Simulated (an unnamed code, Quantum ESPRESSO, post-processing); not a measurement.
# Thickness dependence of 1T-PtSe2, part 5 of 7

What does each added layer of 1T-PtSe2 bring in screening, and what does it do to the gap?

Quantum ESPRESSO 7.5; plane-wave DFT, RPBE, GBRV ultrasoft pseudopotentials made under PBE; geometry by the unnamed code with PAW datasets.

So far. Step 7 (Band structure, 1 layer: no field): Along this path the valence top lies between K and Γ and the conduction bottom between Γ and M. Step 13 (Potential by pp.x, 2 layers): The slope in the vacuum is 0.100 eV/Å for an applied 0.10 V/Å, as it should be.

**14. Bands along a path, 2 layers: no field**

The input, n2.f0.bands.in:

```
&control
  prefix = 'n2.f0.bands'
  outdir = './out'
  pseudo_dir = './pseudo'
  calculation = 'bands'
  tefield = .true.
  dipfield = .true.
/
&system
  ibrav = 0
  nat = 6
  ntyp = 2
  ecutwfc = 40
  ecutrho = 200
  input_dft = 'rpbe'
  occupations = 'smearing'
  smearing = 'fd'
  degauss = 0.004
  edir = 3
  emaxpos = 0.97
  eopreg = 0.04
  eamp = 0.0
  nbnd = 32
/
&electrons
  conv_thr = 1e-07
  mixing_beta = 0.4
  electron_maxstep = 120
  mixing_mode = 'local-TF'
/
ATOMIC_SPECIES
  Se  78.9710  se_pbe_v1.uspp.F.UPF
  Pt  195.0840  pt_pbe_v1.4.uspp.F.UPF
CELL_PARAMETERS angstrom
  3.73441396267905 0.00000000000000 -0.00000000000000
  -1.86720698133953 3.23409735992737 0.00000000000000
  -0.00000000000000 0.00000000000000 24.83543559100000
ATOMIC_POSITIONS crystal
  Se  0.666666666667 0.333333333333 0.347168719974
  Pt  0.000000000000 -0.000000000000 0.400399006525
  Se  0.333333333333 0.666666666667 0.452311196605
  Se  0.666666666667 0.333333333333 0.547688811860
  Pt  -0.000000000000 0.000000000000 0.599600994262
  Se  0.333333333333 0.666666666667 0.652831270774
K_POINTS crystal_b
4
  0.0000000000 0.0000000000 0.0000000000 12
  0.5000000000 0.0000000000 0.0000000000 12
  0.3333333333 0.3333333333 0.0000000000 12
  0.0000000000 0.0000000000 0.0000000000 1
```

Run with:

```
> cp -r out/n2.f0.save out/n2.f0.bands.save
> cp out/n2.f0.xml out/n2.f0.bands.xml
> OMP_NUM_THREADS=1 mpirun -n 8 pw.x -nk 8 -in n2.f0.bands.in > n2.f0.bands.out
```

Output:

```text
[banner, memory and clock lines left out]
Program PWSCF v.7.5 starts

          URL

     Presently no symmetry can be used with electric field

     IMPORTANT: XC functional enforced from input :
     Exchange-correlation= RPBE
                           (   1   4  44   4   0   0   0)
     Any further DFT definition will be discarded
     Please, verify this is what you really want

     Atomic positions and unit cell read from directory:
     ./out/n2.f0.bands.save/

     G-vector sticks info

     bravais-lattice index     =            0
     lattice parameter (alat)  =       7.0570  a.u.
     unit-cell volume          =    2024.1558 (a.u.)^3
     number of atoms/cell      =            6
     number of atomic types    =            2
     number of electrons       =        56.00
     number of Kohn-Sham states=           32
     kinetic-energy cutoff     =      40.0000  Ry
     charge density cutoff     =     200.0000  Ry
     Exchange-correlation= RPBE
                           (   1   4  44   4   0   0   0)

     celldm(1)=   7.057020  celldm(2)=   0.000000  celldm(3)=   0.000000
     celldm(4)=   0.000000  celldm(5)=   0.000000  celldm(6)=   0.000000

     crystal axes: (cart. coord. in units of alat)
               a(1) = (   1.000000   0.000000  -0.000000 )
               a(2) = (  -0.500000   0.866025   0.000000 )
               a(3) = (  -0.000000   0.000000   6.650424 )

     reciprocal axes: (cart. coord. in units 2 pi/alat)
               b(1) = (  1.000000  0.577350  0.000000 )
               b(2) = ( -0.000000  1.154701 -0.000000 )
               b(3) = (  0.000000  0.000000  0.150366 )

     PseudoPot. # 1 for Se read from file:
     ./pseudo/se_pbe_v1.uspp.F.UPF
     Pseudo is Ultrasoft + core correction, Zval =  6.0
     Generated by new atomic code, or converted to UPF format
     Using radial grid of  877 points,  6 beta functions with:
                l(1) =   0
                l(2) =   0
                l(3) =   1
                l(4) =   1
                l(5) =   2
                l(6) =   2
     Q(r) pseudized with  8 coefficients,  rinner =    1.300   1.300   1.300
                                                       1.300   1.300

     PseudoPot. # 2 for Pt read from file:
     ./pseudo/pt_pbe_v1.4.uspp.F.UPF
     Pseudo is Ultrasoft + core correction, Zval = 16.0
     Generated by new atomic code, or converted to UPF format
     Using radial grid of  985 points,  6 beta functions with:
                l(1) =   0
                l(2) =   0
                l(3) =   1
                l(4) =   1
                l(5) =   2
                l(6) =   2
     Q(r) pseudized with  8 coefficients,  rinner =    1.300   1.300   1.300
                                                       1.300   1.300

     atomic species   valence    mass     pseudopotential
     Se                6.00    78.97100     Se( 1.00)
     Pt               16.00   195.08400     Pt( 1.00)

     No symmetry found

   Cartesian axes

     site n.     atom                  positions (alat units)
         1        Se     tau(   1) = (   0.5000000   0.2886751   2.3088191  )
         2        Pt     tau(   2) = (   0.0000000   0.0000000   2.6628231  )
         3        Se     tau(   3) = (  -0.0000000   0.5773503   3.0080612  )
         4        Se     tau(   4) = (   0.5000000   0.2886751   3.6423627  )
         5        Pt     tau(   5) = (  -0.0000000   0.0000000   3.9876007  )
         6        Se     tau(   6) = (  -0.0000000   0.5773503   4.3416046  )

     number of k points=    37  Fermi-Dirac smearing, width (Ry)=  0.0040
                       cart. coord. in units 2pi/alat
        k(    1) = (   0.0000000   0.0000000   0.0000000), wk =   0.0540541
        k(    2) = (   0.0416667   0.0240563   0.0000000), wk =   0.0540541
        k(    3) = (   0.0833333   0.0481125   0.0000000), wk =   0.0540541
        k(    4) = (   0.1250000   0.0721688   0.0000000), wk =   0.0540541
        k(    5) = (   0.1666667   0.0962250   0.0000000), wk =   0.0540541
        k(    6) = (   0.2083333   0.1202813   0.0000000), wk =   0.0540541
        k(    7) = (   0.2500000   0.1443376   0.0000000), wk =   0.0540541
        k(    8) = (   0.2916667   0.1683938   0.0000000), wk =   0.0540541
        k(    9) = (   0.3333333   0.1924501   0.0000000), wk =   0.0540541
        k(   10) = (   0.3750000   0.2165064   0.0000000), wk =   0.0540541
        k(   11) = (   0.4166667   0.2405626   0.0000000), wk =   0.0540541
        k(   12) = (   0.4583333   0.2646189   0.0000000), wk =   0.0540541
        k(   13) = (   0.5000000   0.2886751   0.0000000), wk =   0.0540541
        k(   14) = (   0.4861111   0.3127314   0.0000000), wk =   0.0540541
        k(   15) = (   0.4722222   0.3367877   0.0000000), wk =   0.0540541
        k(   16) = (   0.4583333   0.3608439   0.0000000), wk =   0.0540541
        k(   17) = (   0.4444444   0.3849002   0.0000000), wk =   0.0540541
        k(   18) = (   0.4305556   0.4089564   0.0000000), wk =   0.0540541
        k(   19) = (   0.4166667   0.4330127   0.0000000), wk =   0.0540541
        k(   20) = (   0.4027778   0.4570690   0.0000000), wk =   0.0540541
        k(   21) = (   0.3888889   0.4811252   0.0000000), wk =   0.0540541
        k(   22) = (   0.3750000   0.5051815   0.0000000), wk =   0.0540541
        k(   23) = (   0.3611111   0.5292377   0.0000000), wk =   0.0540541
        k(   24) = (   0.3472222   0.5532940   0.0000000), wk =   0.0540541
        k(   25) = (   0.3333333   0.5773503   0.0000000), wk =   0.0540541
        k(   26) = (   0.3055556   0.5292377   0.0000000), wk =   0.0540541
        k(   27) = (   0.2777778   0.4811252   0.0000000), wk =   0.0540541
        k(   28) = (   0.2500000   0.4330127   0.0000000), wk =   0.0540541
        k(   29) = (   0.2222222   0.3849002   0.0000000), wk =   0.0540541
        k(   30) = (   0.1944444   0.3367877   0.0000000), wk =   0.0540541
        k(   31) = (   0.1666667   0.2886751   0.0000000), wk =   0.0540541
        k(   32) = (   0.1388889   0.2405626   0.0000000), wk =   0.0540541
        k(   33) = (   0.1111111   0.1924501   0.0000000), wk =   0.0540541
        k(   34) = (   0.0833333   0.1443376   0.0000000), wk =   0.0540541
        k(   35) = (   0.0555556   0.0962250   0.0000000), wk =   0.0540541
        k(   36) = (   0.0277778   0.0481125   0.0000000), wk =   0.0540541
        k(   37) = (   0.0000000   0.0000000   0.0000000), wk =   0.0540541

     Dense  grid:    96511 G-vectors     FFT dimensions: (  32,  32, 216)

     Smooth grid:    69279 G-vectors     FFT dimensions: (  30,  30, 192)

     The potential is recalculated from file :
     ./out/n2.f0.bands.save/charge-density

[...]
-1.0495  -0.5932  -0.3681   0.1189   2.5910   2.9930   3.0761   3.6246

          k = 0.4306 0.4090 0.0000 (  8667 PWs)   bands (ev):

   -51.9838 -51.9837 -51.9772 -51.9772 -51.9123 -51.9123 -12.0187 -11.7526
   -11.5748 -11.5482  -5.2777  -5.1677  -4.1833  -3.9619  -3.4457  -3.1649
    -3.0039  -2.6003  -2.5710  -2.2259  -1.5866  -1.5774  -1.5253  -1.4673
    -0.9482  -0.5381  -0.2803   0.1507   2.5347   2.8750   2.9792   3.6082

          k = 0.4167 0.4330 0.0000 (  8677 PWs)   bands (ev):

   -51.9835 -51.9834 -51.9777 -51.9777 -51.9123 -51.9122 -11.9911 -11.7425
   -11.5636 -11.5460  -5.1855  -5.1082  -4.2231  -4.0019  -3.4090  -3.2260
    -3.0394  -2.7319  -2.6310  -2.3692  -1.6102  -1.5982  -1.5578  -1.4027
    -0.8398  -0.5190  -0.2177   0.1718   2.4922   2.6697   2.9742   3.5917

          k = 0.4028 0.4571 0.0000 (  8679 PWs)   bands (ev):

   -51.9832 -51.9831 -51.9783 -51.9782 -51.9122 -51.9122 -11.9609 -11.7362
   -11.5515 -11.5412  -5.0784  -5.0420  -4.2581  -4.0371  -3.4745  -3.3503
    -3.0455  -2.7634  -2.6747  -2.4649  -1.6382  -1.6260  -1.6041  -1.3227
    -0.7302  -0.5223  -0.1791   0.1782   2.4535   2.4815   2.9876   3.5671

          k = 0.3889 0.4811 0.0000 (  8693 PWs)   bands (ev):

   -51.9828 -51.9828 -51.9789 -51.9788 -51.9122 -51.9122 -11.9287 -11.7355
   -11.5391 -11.5340  -4.9722  -4.9573  -4.2900  -4.0668  -3.6233  -3.5245
    -2.9828  -2.7487  -2.6896  -2.5294  -1.6739  -1.6628  -1.6569  -1.2385
    -0.6253  -0.5333  -0.1619   0.1687   2.3255   2.4078   3.0252   3.5318

          k = 0.3750 0.5052 0.0000 (  8693 PWs)   bands (ev):

   -51.9824 -51.9824 -51.9794 -51.9794 -51.9122 -51.9122 -11.8956 -11.7412
   -11.5273 -11.5253  -4.9031  -4.8238  -4.3214  -4.0936  -3.7786  -3.7161
    -2.8941  -2.7167  -2.6858  -2.5755  -1.7500  -1.6980  -1.6880  -1.1594
    -0.5393  -0.5337  -0.1584   0.1426   2.2127   2.3515   3.0845   3.4858

          k = 0.3611 0.5292 0.0000 (  8681 PWs)   bands (ev):

   -51.9820 -51.9820 -51.9800 -51.9800 -51.9122 -51.9121 -11.8623 -11.7536
   -11.5173 -11.5168  -4.8421  -4.6802  -4.3553  -4.1314  -3.9016  -3.8879
    -2.8079  -2.6799  -2.6757  -2.6050  -1.8384  -1.7261  -1.7158  -1.0943
    -0.5327  -0.4709  -0.1507   0.0988   2.1496   2.2885   3.1570   3.4307

          k = 0.3472 0.5533 0.0000 (  8697 PWs)   bands (ev):

   -51.9816 -51.9815 -51.9806 -51.9805 -51.9122 -51.9121 -11.8298 -11.7728
   -11.5106 -11.5105  -4.7995  -4.5305  -4.3887  -4.2208  -3.9847  -3.9759
    -2.7437  -2.6879  -2.6321  -2.6136  -1.9155  -1.7466  -1.7362  -1.0513
    -0.5116  -0.4548  -0.1130   0.0368   2.1365   2.2255   3.2330   3.3689

          k = 0.3333 0.5774 0.0000 (  8751 PWs)   bands (ev):

   -51.9812 -51.9811 -51.9811 -51.9810 -51.9122 -51.9121 -11.7989 -11.7989
   -11.5081 -11.5081  -4.7850  -4.4093  -4.4093  -4.3267  -4.0020  -4.0020
    -2.7082  -2.7082  -2.6112  -2.6112  -1.9488  -1.7546  -1.7441  -1.0364
    -0.4790  -0.4790  -0.0413  -0.0413   2.1687   2.1687   3.3036   3.3037

          k = 0.3056 0.5292 0.0000 (  8687 PWs)   bands (ev):

   -51.9819 -51.9818 -51.9801 -51.9801 -51.9122 -51.9121 -11.8750 -11.7472
   -11.5192 -11.5174  -4.8102  -4.6235  -4.4006  -4.0926  -3.9572  -3.9234
    -2.7564  -2.7308  -2.6889  -2.6210  -1.8127  -1.7147  -1.7056  -1.0854
    -0.5620  -0.4351  -0.1883   0.1504   2.0894   2.3292   3.1811   3.4009

          k = 0.2778 0.4811 0.0000 (  8687 PWs)   bands (ev):

   -51.9823 -51.9823 -51.9791 -51.9790 -51.9123 -51.9122 -11.9897 -11.7332
   -11.5429 -11.5375  -4.7958  -4.7649  -4.3875  -3.9727  -3.8654  -3.7020
    -2.9050  -2.8163  -2.7535  -2.6473  -1.5956  -1.5925  -1.5227  -1.1696
    -0.6286  -0.5775  -0.1352   0.3577   2.0645   2.5236   3.1163   3.4017

          k = 0.2500 0.4330 0.0000 (  8665 PWs)   bands (ev):

   -51.9823 -51.9823 -51.9781 -51.9780 -51.9124 -51.9123 -12.1478 -11.8040
   -11.5760 -11.5204  -4.7794  -4.6913  -4.4001  -3.9167  -3.7993  -3.5247
    -3.0435  -2.8877  -2.8367  -2.6417  -1.4640  -1.4562  -1.2016  -1.1999
    -0.6891  -0.6133   0.0047   0.5541   2.0932   2.6178   3.1888   3.2796

          k = 0.2222 0.3849 0.0000 (  8655 PWs)   bands (ev):

   -51.9818 -51.9818 -51.9771 -51.9771 -51.9125 -51.9125 -12.3440 -11.9498
   -11.6094 -11.4728  -4.6780  -4.5814  -4.3615  -3.9129  -3.7881  -3.4671
    -3.1423  -2.9287  -2.8889  -2.6068  -1.4561  -1.4076  -1.1038  -0.8717
    -0.5500  -0.4241   0.1445   0.7249   2.1742   2.6107   3.0416   3.3513

          k = 0.1944 0.3368 0.0000 (  8631 PWs)   bands (ev):

   -51.9809 -51.9809 -51.9762 -51.9762 -51.9128 -51.9127 -12.5638 -12.1367
   -11.6406 -11.4155  -4.6180  -4.4991  -4.1537  -3.9675  -3.8248  -3.4870
    -3.2250  -2.9027  -2.8657  -2.5974  -1.5126  -1.4384  -0.8530  -0.5232
    -0.2500  -0.0923   0.2597   0.8681   2.2987   2.6001   2.7421   3.4739

          k = 0.1667 0.2887 0.0000 (  8619 PWs)   bands (ev):

   -51.9797 -51.9796 -51.9755 -51.9754 -51.9130 -51.9129 -12.7900 -12.3408
   -11.6690 -11.3567  -4.6834  -4.3253  -4.0420  -4.0296  -3.8719  -3.5138
    -3.1893  -2.8243  -2.7717  -2.6114  -1.5264  -1.4529  -0.5039  -0.2234
     0.1109   0.2527   0.3368   1.0048   2.3040   2.6167   2.6445   3.4976

          k = 0.1389 0.2406 0.0000 (  8623 PWs)   bands (ev):

   -51.9782 -51.9782 -51.9748 -51.9747 -51.9133 -51.9132 -13.0062 -12.5428
   -11.6950 -11.3004  -4.7317  -4.2761  -4.0929  -4.0838  -3.9558  -3.5043
    -2.9320  -2.7322  -2.6292  -2.5591  -1.4726  -1.4174  -0.1161  -0.0448
     0.3743   0.4701   0.4863   1.1786   2.1362   2.7823   2.8200   3.4214

          k = 0.1111 0.1925 0.0000 (  8603 PWs)   bands (ev):

   -51.9767 -51.9766 -51.9742 -51.9741 -51.9135 -51.9134 -13.1992 -12.7273
   -11.7183 -11.2497  -4.7606  -4.3148  -4.1959  -4.1295  -4.0840  -3.5257
    -2.6130  -2.5712  -2.4555  -2.4286  -1.3401  -1.3118  -0.0064   0.2154
     0.3979   0.5999   0.6797   1.3976   2.2121   2.9707   3.0678   3.3258

          k = 0.0833 0.1443 0.0000 (  8599 PWs)   bands (ev):

   -51.9753 -51.9753 -51.9737 -51.9737 -51.9137 -51.9137 -13.3589 -12.8821
   -11.7381 -11.2073  -4.7838  -4.3504  -4.2802  -4.1979  -4.1956  -3.6150
    -2.3740  -2.3586  -2.2830  -2.2727  -1.1293  -1.1056  -0.0914   0.3691
     0.4368   0.6981   0.7154   1.6269   2.5829   2.9617   3.2944   3.4757

          k = 0.0556 0.0962 0.0000 (  8575 PWs)   bands (ev):

   -51.9741 -51.9741 -51.9734 -51.9734 -51.9139 -51.9138 -13.4778 -12.9985
   -11.7534 -11.1754  -4.8140  -4.3641  -4.3229  -4.2788  -4.2574  -3.7222
    -2.2141  -2.1943  -2.1606  -2.1407  -0.9162  -0.8025  -0.1981   0.3992
     0.4743   0.7179   0.7723   1.7175   2.9899   3.0463   3.4946   3.7200

          k = 0.0278 0.0481 0.0000 (  8601 PWs)   bands (ev):

   -51.9734 -51.9734 -51.9733 -51.9732 -51.9140 -51.9139 -13.5511 -13.0706
   -11.7632 -11.1556  -4.8441  -4.3612  -4.3439  -4.3139  -4.3000  -3.8052
    -2.1121  -2.1021  -2.0840  -2.0745  -0.8170  -0.5083  -0.2281   0.4369
     0.4841   0.7621   0.7956   1.5719   3.2310   3.3292   3.7502   3.8727

          k = 0.0000 0.0000 0.0000 (  8657 PWs)   bands (ev):

   -51.9732 -51.9732 -51.9732 -51.9732 -51.9141 -51.9140 -13.5758 -13.0951
   -11.7665 -11.1489  -4.8566  -4.3567  -4.3567  -4.3157  -4.3157  -3.8367
    -2.0757  -2.0757  -2.0556  -2.0556  -0.8051  -0.3863  -0.2188   0.4820
     0.4820   0.7948   0.7948   1.4531   3.3885   3.3885   3.9114   3.9114

     XML data file, pseudopotentials, collected wavefunctions

Note: The following floating-point exceptions are signalling: IEEE_UNDERFLOW_FLAG
Note: The following floating-point exceptions are signalling: IEEE_UNDERFLOW_FLAG
Note: The following floating-point exceptions are signalling: IEEE_UNDERFLOW_FLAG
Note: The following floating-point exceptions are signalling: IEEE_UNDERFLOW_FLAG
Note: The following floating-point exceptions are signalling: IEEE_UNDERFLOW_FLAG
Note: The following floating-point exceptions are signalling: IEEE_UNDERFLOW_FLAG
Note: The following floating-point exceptions are signalling: IEEE_UNDERFLOW_FLAG
Note: The following floating-point exceptions are signalling: IEEE_UNDERFLOW_FLAG
[key lines of the parts left out:]
Dipole field         -0.0000 Ry au,
```

This step gave:

| Quantity | Value |
| --- | --- |
| dipole along the normal | 0 e·Å |
| valence top, on the run's zero | 1.718 eV |
| conduction bottom, on the run's zero | 1.977 eV |
| gap by band count | 0.2597 eV |

Band numbers count within the set of bands kept for display. The electronic bands at the labelled points (eV, zero at the highest filled level of the SCF mesh; v1 is the highest filled band, c1 the lowest empty one):

| point | v4 | v3 | v2 | v1 | c1 | c2 | c3 | c4 |
| --- | --- | --- | --- | --- | --- | --- | --- | --- |
| Γ | -1.21 | -0.90 | -0.90 | -0.24 | 1.70 | 1.70 | 2.22 | 2.22 |
| halfway | -1.57 | -1.32 | -1.19 | -0.71 | 0.28 | 1.23 | 1.39 | 1.92 |
| M | -2.87 | -2.72 | -2.60 | -1.66 | 1.12 | 1.33 | 1.69 | 2.14 |
| halfway | -2.53 | -2.21 | -1.91 | -1.52 | 0.80 | 0.98 | 1.28 | 1.90 |
| K | -2.17 | -2.17 | -1.73 | -1.73 | 0.48 | 0.48 | 1.61 | 1.61 |
| halfway | -1.58 | -1.44 | -1.36 | -0.69 | 0.61 | 0.92 | 0.95 | 1.80 |
| Γ | -1.21 | -0.90 | -0.90 | -0.24 | 1.70 | 1.70 | 2.22 | 2.22 |

Along this path the valence top lies between K and Γ and the conduction bottom between Γ and M.

**15. Polarisability from the dipole between 0 and 0.1 V/A, 2 layers**

This step gave:

| Quantity | Value |
| --- | --- |
| polarisability a cell | 9.316 Å³ |
| sheet polarisability 4πα/A | 9.693 Å |

The change of the potential energy, second field less first by z:

z (Å), change of the potential energy, second field less first (eV) and a bar from the least value:
```
      0.0     -0.377 #######
      0.5     -0.706 
      1.0     -0.656 #
      1.5     -0.606 ##
      2.0     -0.556 ###
      2.5     -0.506 ####
      3.0     -0.456 #####
      3.5     -0.406 #######
      4.0     -0.356 ########
      4.5     -0.306 #########
      5.0     -0.256 ##########
      5.5     -0.207 ###########
      6.0     -0.158 ############
      6.5     -0.112 #############
      7.0     -0.070 ##############
      7.5     -0.038 ###############
      8.0     -0.020 ###############
      8.5     -0.012 ###############
      9.0     -0.009 ###############
      9.5     -0.010 ###############
     10.0     -0.010 ###############
     10.5     -0.009 ###############
     11.0     -0.009 ###############
     11.5     -0.007 ###############
     12.0     -0.004 ###############
     12.5      0.001 ###############
     13.0      0.005 ###############
     13.5      0.008 ################
     14.0      0.009 ################
     14.5      0.010 ################
     15.0      0.010 ################
     15.5      0.010 ################
     16.0      0.010 ################
     16.5      0.014 ################
     17.0      0.025 ################
     17.5      0.048 ################
     18.0      0.085 #################
     18.5      0.129 ##################
     19.0      0.176 ###################
     19.5      0.225 ####################
     20.0      0.275 #####################
     20.5      0.325 ######################
     21.0      0.375 #######################
     21.5      0.425 #########################
     22.0      0.475 ##########################
     22.5      0.525 ###########################
     23.0      0.575 ############################
     23.5      0.625 #############################
     24.0      0.675 ##############################
     24.5      0.101 ##################
```

[end of part 5 of 7]

[Logs are printed without paths, hosts, clocks, repeated set-up lines and the standing remarks that a program may print on its own settings, such as how far it seeks lower states.]

[Hosts, paths, dates, database ids (printed as entryN), source tags and the programs' standing remarks are cut or masked in the printed files.]

[Maps of the electrostatic potential energy from the unnamed code leave out the sawtooth potential of an applied field or a dipole correction, so their vacuum need not be flat; planar profiles and work functions include it.]
